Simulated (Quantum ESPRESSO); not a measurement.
# TiCo: a ladder in the functional, part 2 of 3

Aim: see how far moments and order energies of TiCo move with the functional, and what each rung costs.

Quantum ESPRESSO 7.5; LDA; plane waves with GBRV 1.5 LDA potentials, no spin-orbit coupling (settings of the first rung).

So far, largest moment (μB): step 2 (rung 1, start ferro +, LDA GBRV, Quantum ESPRESSO) 0.00357; step 5 (rung 2, start antiferro q=(1/2,1/2,1/2) +-, PBEsol GBRV, Quantum ESPRESSO) 0.270.

## (7) Rung 3, start antiferro q=(1/2,1/2,1/2) +-

Level of this step: PBE; plane waves with GBRV 1.5 PBE potentials, no spin-orbit coupling (Quantum ESPRESSO).

pw.in

```
&CONTROL
  calculation = 'scf'
  prefix = 'pwscf'
  outdir = './tmp'
  pseudo_dir = './pseudo'
  disk_io = 'nowf'
/
&SYSTEM
  ibrav = 0
  celldm(1) = 8
  nat = 4
  ntyp = 3
  ecutwfc = 40
  ecutrho = 280
  nbnd = 38
  occupations = 'smearing'
  smearing = 'fd'
  degauss = 0.00734986
  nspin = 2
  starting_magnetization(1) = 0
  starting_magnetization(2) = 0.1176
  starting_magnetization(3) = -0.1176
/
&ELECTRONS
  conv_thr = 8d-09
  electron_maxstep = 150
  mixing_beta = 0.3
/
ATOMIC_SPECIES
Ti     47.8670 ti_pbe_v1.4.uspp.F.UPF
Co1    58.9332 co_pbe_v1.2.uspp.F.UPF
Co2    58.9332 co_pbe_v1.2.uspp.F.UPF
CELL_PARAMETERS alat
   1.4107329872088    0.0000000000000    0.0000000000000
   0.7053664936044    0.7053664936044    0.0000000000000
   0.7053664936044    0.0000000000000    0.7053664936044
ATOMIC_POSITIONS crystal
Ti      0.0000000000    0.0000000000    0.0000000000
Ti      0.5000000000    0.0000000000    0.0000000000
Co1     0.7500000000    0.5000000000    0.5000000000
Co2     0.2500000000    0.5000000000    0.5000000000
K_POINTS automatic
5 10 10 0 0 0
```

The run is started by

```console
OMP_NUM_THREADS=1 mpirun -n 2 pw.x -nk 2 -in pw.in > pw.out
```

What it wrote:

```text
     [... lines left out ...]
Program PWSCF v.7.5 starts
     [... lines left out ...]
     number of atoms/cell      =            4
     [... lines left out ...]
     number of electrons       =        58.00
     number of Kohn-Sham states=           38
     kinetic-energy cutoff     =      40.0000  Ry
     charge density cutoff     =     280.0000  Ry
     scf convergence threshold =      8.0E-09
     [... lines left out ...]
     48 Sym. Ops., with inversion, found (24 have fractional translation)
     [... lines left out ...]
     number of k points=    28  Fermi-Dirac smearing, width (Ry)=  0.0073
     [... lines left out ...]
     iteration # 66     ecut=    40.00 Ry     beta= 0.30
     [... lines left out ...]
     Magnetic moment per site  (integrated on atomic sphere of radius R)
     atom   1 (R=0.252)  charge= 10.0043  magn=  0.0031
     atom   2 (R=0.252)  charge= 10.0043  magn=  0.0031
     atom   3 (R=0.252)  charge= 15.8736  magn=  0.4223
     atom   4 (R=0.252)  charge= 15.8725  magn= -0.5074
     [... lines left out ...]
     the Fermi energy is    16.5338 ev
!    total energy              =    -835.59047074 Ry
     estimated scf accuracy    <          2.4E-09 Ry
     smearing contrib. (-TS)   =      -0.01222472 Ry
     [... lines left out ...]
     total magnetization       =    -0.07 Bohr mag/cell
     absolute magnetization    =     1.01 Bohr mag/cell
     convergence has been achieved in  66 iterations
```

It took 4.6 min on 2 MPI ranks of Arm Neoverse V2, shared host; peak memory 0.28 GiB; 9.2 min of CPU time.

This step gave:

```yaml
magnetization: -0.071 μB
final_state: ferrimagnetic
largest_moment: 0.5074 μB
```

## (8) Rung 4, start ferro +

pw.in

```
&CONTROL
  calculation = 'scf'
  prefix = 'pwscf'
  outdir = './tmp'
  pseudo_dir = './pseudo'
  disk_io = 'nowf'
/
&SYSTEM
  ibrav = 0
  celldm(1) = 8
  nat = 2
  ntyp = 2
  ecutwfc = 40
  ecutrho = 280
  nbnd = 22
  input_dft = 'wc'
  occupations = 'smearing'
  smearing = 'fd'
  degauss = 0.00734986
  nspin = 2
  starting_magnetization(1) = 0
  starting_magnetization(2) = 0.1176
/
&ELECTRONS
  conv_thr = 4d-09
  electron_maxstep = 150
  mixing_beta = 0.3
/
ATOMIC_SPECIES
Ti     47.8670 ti_pbe_v1.4.uspp.F.UPF
Co     58.9332 co_pbe_v1.2.uspp.F.UPF
CELL_PARAMETERS alat
   0.7053664936044    0.0000000000000    0.0000000000000
   0.0000000000000    0.7053664936044    0.0000000000000
   0.0000000000000    0.0000000000000    0.7053664936044
ATOMIC_POSITIONS crystal
Ti      0.0000000000    0.0000000000    0.0000000000
Co      0.5000000000    0.5000000000    0.5000000000
K_POINTS automatic
10 10 10 0 0 0
```

What it wrote:

```text
     [... lines left out ...]
Program PWSCF v.7.5 starts
     [... lines left out ...]
     number of atoms/cell      =            2
     [... lines left out ...]
     number of electrons       =        29.00
     number of Kohn-Sham states=           22
     kinetic-energy cutoff     =      40.0000  Ry
     charge density cutoff     =     280.0000  Ry
     scf convergence threshold =      4.0E-09
     [... lines left out ...]
     48 Sym. Ops., with inversion, found
     [... lines left out ...]
     number of k points=    56  Fermi-Dirac smearing, width (Ry)=  0.0073
     [... lines left out ...]
     iteration # 32     ecut=    40.00 Ry     beta= 0.30
     [... lines left out ...]
     Magnetic moment per site  (integrated on atomic sphere of radius R)
     atom   1 (R=0.252)  charge= 10.0045  magn= -0.0625
     atom   2 (R=0.252)  charge= 15.8663  magn=  0.8707
     [... lines left out ...]
     the Fermi energy is    16.4016 ev
!    total energy              =    -417.57470359 Ry
     estimated scf accuracy    <          2.4E-09 Ry
     smearing contrib. (-TS)   =      -0.00492237 Ry
     [... lines left out ...]
     total magnetization       =     0.74 Bohr mag/cell
     absolute magnetization    =     1.01 Bohr mag/cell
     convergence has been achieved in  32 iterations
```

Elapsed: 33 s, on 2 MPI ranks; peak memory 0.18 GiB; 67 s of CPU time.

Read from the output:

| Quantity | Value |
| --- | --- |
| magnetization | 0.742 μB |
| final state | ferromagnetic |
| largest moment | 0.8707 μB |

## (9) Rung 4, start antiferro q=(1/2,1/2,1/2) +-

pw.in

```
&CONTROL
  calculation = 'scf'
  prefix = 'pwscf'
  outdir = './tmp'
  pseudo_dir = './pseudo'
  disk_io = 'nowf'
/
&SYSTEM
  ibrav = 0
  celldm(1) = 8
  nat = 4
  ntyp = 3
  ecutwfc = 40
  ecutrho = 280
  nbnd = 38
  input_dft = 'wc'
  occupations = 'smearing'
  smearing = 'fd'
  degauss = 0.00734986
  nspin = 2
  starting_magnetization(1) = 0
  starting_magnetization(2) = 0.1176
  starting_magnetization(3) = -0.1176
/
&ELECTRONS
  conv_thr = 8d-09
  electron_maxstep = 150
  mixing_beta = 0.3
/
ATOMIC_SPECIES
Ti     47.8670 ti_pbe_v1.4.uspp.F.UPF
Co1    58.9332 co_pbe_v1.2.uspp.F.UPF
Co2    58.9332 co_pbe_v1.2.uspp.F.UPF
CELL_PARAMETERS alat
   1.4107329872088    0.0000000000000    0.0000000000000
   0.7053664936044    0.7053664936044    0.0000000000000
   0.7053664936044    0.0000000000000    0.7053664936044
ATOMIC_POSITIONS crystal
Ti      0.0000000000    0.0000000000    0.0000000000
Ti      0.5000000000    0.0000000000    0.0000000000
Co1     0.7500000000    0.5000000000    0.5000000000
Co2     0.2500000000    0.5000000000    0.5000000000
K_POINTS automatic
5 10 10 0 0 0
```

What it wrote:

```text
     [... lines left out ...]
Program PWSCF v.7.5 starts
     [... lines left out ...]
     number of atoms/cell      =            4
     [... lines left out ...]
     number of electrons       =        58.00
     number of Kohn-Sham states=           38
     kinetic-energy cutoff     =      40.0000  Ry
     charge density cutoff     =     280.0000  Ry
     scf convergence threshold =      8.0E-09
     [... lines left out ...]
     48 Sym. Ops., with inversion, found (24 have fractional translation)
     [... lines left out ...]
     number of k points=    28  Fermi-Dirac smearing, width (Ry)=  0.0073
     [... lines left out ...]
     iteration # 32     ecut=    40.00 Ry     beta= 0.30
     [... lines left out ...]
     Magnetic moment per site  (integrated on atomic sphere of radius R)
     atom   1 (R=0.252)  charge= 10.0007  magn=  0.0007
     atom   2 (R=0.252)  charge= 10.0007  magn=  0.0007
     atom   3 (R=0.252)  charge= 15.8775  magn=  0.3484
     atom   4 (R=0.252)  charge= 15.8773  magn= -0.3685
     [... lines left out ...]
     the Fermi energy is    16.3906 ev
!    total energy              =    -835.14723237 Ry
     estimated scf accuracy    <          7.8E-09 Ry
     smearing contrib. (-TS)   =      -0.01259638 Ry
     [... lines left out ...]
     total magnetization       =    -0.02 Bohr mag/cell
     absolute magnetization    =     0.77 Bohr mag/cell
     convergence has been achieved in  32 iterations
```

Run time: 2 min. Hardware: 2 MPI ranks; peak memory 0.28 GiB; 4 min of CPU time.

Numbers from this step:

- magnetization: -0.017 μB
- final state: antiferromagnetic
- largest moment: 0.3685 μB

## (10) Rung 5, start ferro +

pw.in

```
&CONTROL
  calculation = 'scf'
  prefix = 'pwscf'
  outdir = './tmp'
  pseudo_dir = './pseudo'
  disk_io = 'nowf'
/
&SYSTEM
  ibrav = 0
  celldm(1) = 8
  nat = 2
  ntyp = 2
  ecutwfc = 40
  ecutrho = 280
  nbnd = 22
  input_dft = 'revpbe'
  occupations = 'smearing'
  smearing = 'fd'
  degauss = 0.00734986
  nspin = 2
  starting_magnetization(1) = 0
  starting_magnetization(2) = 0.1176
/
&ELECTRONS
  conv_thr = 4d-09
  electron_maxstep = 150
  mixing_beta = 0.3
/
ATOMIC_SPECIES
Ti     47.8670 ti_pbe_v1.4.uspp.F.UPF
Co     58.9332 co_pbe_v1.2.uspp.F.UPF
CELL_PARAMETERS alat
   0.7053664936044    0.0000000000000    0.0000000000000
   0.0000000000000    0.7053664936044    0.0000000000000
   0.0000000000000    0.0000000000000    0.7053664936044
ATOMIC_POSITIONS crystal
Ti      0.0000000000    0.0000000000    0.0000000000
Co      0.5000000000    0.5000000000    0.5000000000
K_POINTS automatic
10 10 10 0 0 0
```

What it wrote:

```text
     [... lines left out ...]
Program PWSCF v.7.5 starts
     [... lines left out ...]
     number of atoms/cell      =            2
     [... lines left out ...]
     number of electrons       =        29.00
     number of Kohn-Sham states=           22
     kinetic-energy cutoff     =      40.0000  Ry
     charge density cutoff     =     280.0000  Ry
     scf convergence threshold =      4.0E-09
     [... lines left out ...]
     48 Sym. Ops., with inversion, found
     [... lines left out ...]
     number of k points=    56  Fermi-Dirac smearing, width (Ry)=  0.0073
     [... lines left out ...]
     iteration # 25     ecut=    40.00 Ry     beta= 0.30
     [... lines left out ...]
     Magnetic moment per site  (integrated on atomic sphere of radius R)
     atom   1 (R=0.252)  charge= 10.0071  magn= -0.0758
     atom   2 (R=0.252)  charge= 15.8581  magn=  0.9556
     [... lines left out ...]
     the Fermi energy is    16.6330 ev
!    total energy              =    -417.87276294 Ry
     estimated scf accuracy    <          5.5E-10 Ry
     smearing contrib. (-TS)   =      -0.00451084 Ry
     [... lines left out ...]
     total magnetization       =     0.79 Bohr mag/cell
     absolute magnetization    =     1.12 Bohr mag/cell
     convergence has been achieved in  25 iterations
```

Run time: 25 s. Hardware: 2 MPI ranks; peak memory 0.18 GiB.

This step gave:

```
magnetization  : 0.794 μB
final state    : ferromagnetic
largest moment : 0.9556 μB
```

## (11) Rung 5, start antiferro q=(1/2,1/2,1/2) +-

pw.in

```
&CONTROL
  calculation = 'scf'
  prefix = 'pwscf'
  outdir = './tmp'
  pseudo_dir = './pseudo'
  disk_io = 'nowf'
/
&SYSTEM
  ibrav = 0
  celldm(1) = 8
  nat = 4
  ntyp = 3
  ecutwfc = 40
  ecutrho = 280
  nbnd = 38
  input_dft = 'revpbe'
  occupations = 'smearing'
  smearing = 'fd'
  degauss = 0.00734986
  nspin = 2
  starting_magnetization(1) = 0
  starting_magnetization(2) = 0.1176
  starting_magnetization(3) = -0.1176
/
&ELECTRONS
  conv_thr = 8d-09
  electron_maxstep = 150
  mixing_beta = 0.3
/
ATOMIC_SPECIES
Ti     47.8670 ti_pbe_v1.4.uspp.F.UPF
Co1    58.9332 co_pbe_v1.2.uspp.F.UPF
Co2    58.9332 co_pbe_v1.2.uspp.F.UPF
CELL_PARAMETERS alat
   1.4107329872088    0.0000000000000    0.0000000000000
   0.7053664936044    0.7053664936044    0.0000000000000
   0.7053664936044    0.0000000000000    0.7053664936044
ATOMIC_POSITIONS crystal
Ti      0.0000000000    0.0000000000    0.0000000000
Ti      0.5000000000    0.0000000000    0.0000000000
Co1     0.7500000000    0.5000000000    0.5000000000
Co2     0.2500000000    0.5000000000    0.5000000000
K_POINTS automatic
5 10 10 0 0 0
```

What it wrote:

```text
     [... lines left out ...]
Program PWSCF v.7.5 starts
     [... lines left out ...]
     number of atoms/cell      =            4
     [... lines left out ...]
     number of electrons       =        58.00
     number of Kohn-Sham states=           38
     kinetic-energy cutoff     =      40.0000  Ry
     charge density cutoff     =     280.0000  Ry
     scf convergence threshold =      8.0E-09
     [... lines left out ...]
     48 Sym. Ops., with inversion, found (24 have fractional translation)
     [... lines left out ...]
     number of k points=    28  Fermi-Dirac smearing, width (Ry)=  0.0073
     [... lines left out ...]
     iteration # 36     ecut=    40.00 Ry     beta= 0.30
     [... lines left out ...]
     Magnetic moment per site  (integrated on atomic sphere of radius R)
     atom   1 (R=0.252)  charge= 10.0038  magn= -0.0013
     atom   2 (R=0.252)  charge= 10.0038  magn= -0.0013
     atom   3 (R=0.252)  charge= 15.8700  magn=  0.5242
     atom   4 (R=0.252)  charge= 15.8704  magn= -0.4985
     [... lines left out ...]
     the Fermi energy is    16.6065 ev
!    total energy              =    -835.74206662 Ry
     estimated scf accuracy    <          7.2E-09 Ry
     smearing contrib. (-TS)   =      -0.01202375 Ry
     [... lines left out ...]
     total magnetization       =     0.02 Bohr mag/cell
     absolute magnetization    =     1.11 Bohr mag/cell
     convergence has been achieved in  36 iterations
```

Elapsed: 2.3 min, on 2 MPI ranks; peak memory 0.28 GiB; 4.5 min of CPU time.

Read from the output:

```yaml
magnetization: 0.02 μB
final_state: antiferromagnetic
largest_moment: 0.5242 μB
```

## (12) Rung 6, start ferro +

pw.in

```
&CONTROL
  calculation = 'scf'
  prefix = 'pwscf'
  outdir = './tmp'
  pseudo_dir = './pseudo'
  disk_io = 'nowf'
/
&SYSTEM
  ibrav = 0
  celldm(1) = 8
  nat = 2
  ntyp = 2
  ecutwfc = 40
  ecutrho = 280
  nbnd = 22
  input_dft = 'rpbe'
  occupations = 'smearing'
  smearing = 'fd'
  degauss = 0.00734986
  nspin = 2
  starting_magnetization(1) = 0
  starting_magnetization(2) = 0.1176
/
&ELECTRONS
  conv_thr = 4d-09
  electron_maxstep = 150
  mixing_beta = 0.3
/
ATOMIC_SPECIES
Ti     47.8670 ti_pbe_v1.4.uspp.F.UPF
Co     58.9332 co_pbe_v1.2.uspp.F.UPF
CELL_PARAMETERS alat
   0.7053664936044    0.0000000000000    0.0000000000000
   0.0000000000000    0.7053664936044    0.0000000000000
   0.0000000000000    0.0000000000000    0.7053664936044
ATOMIC_POSITIONS crystal
Ti      0.0000000000    0.0000000000    0.0000000000
Co      0.5000000000    0.5000000000    0.5000000000
K_POINTS automatic
10 10 10 0 0 0
```

What it wrote:

```text
     [... lines left out ...]
Program PWSCF v.7.5 starts
     [... lines left out ...]
     number of atoms/cell      =            2
     [... lines left out ...]
     number of electrons       =        29.00
     number of Kohn-Sham states=           22
     kinetic-energy cutoff     =      40.0000  Ry
     charge density cutoff     =     280.0000  Ry
     scf convergence threshold =      4.0E-09
     [... lines left out ...]
     48 Sym. Ops., with inversion, found
     [... lines left out ...]
     number of k points=    56  Fermi-Dirac smearing, width (Ry)=  0.0073
     [... lines left out ...]
     iteration # 27     ecut=    40.00 Ry     beta= 0.30
     [... lines left out ...]
     Magnetic moment per site  (integrated on atomic sphere of radius R)
     atom   1 (R=0.252)  charge= 10.0070  magn= -0.0786
     atom   2 (R=0.252)  charge= 15.8569  magn=  0.9662
     [... lines left out ...]
     the Fermi energy is    16.6627 ev
!    total energy              =    -417.90318435 Ry
     estimated scf accuracy    <          1.4E-09 Ry
     smearing contrib. (-TS)   =      -0.00445859 Ry
     [... lines left out ...]
     total magnetization       =     0.80 Bohr mag/cell
     absolute magnetization    =     1.14 Bohr mag/cell
     convergence has been achieved in  27 iterations
```

Wall time 28 s (2 MPI ranks); peak memory 0.18 GiB.

This step gave:

| Item | Value |
| --- | --- |
| magnetization | 0.799 μB |
| final state | ferromagnetic |
| largest moment | 0.9662 μB |

(Part 2 of 3 ends here.)

[Logs and program files are shortened in this print: banners, set-up blocks, solver, clock and traceback lines can be left out without a mark of their own.]

[Logs are printed without paths, hosts, clocks, repeated set-up lines and the standing remarks that a program may print on its own settings, such as how far it seeks lower states.]

[Hosts, paths, dates, database ids (printed as entryN), source tags and the programs' standing remarks are cut or masked in the printed files.]

[Where a cell is said to come from a database of computed structures, the database is the Materials Project.]
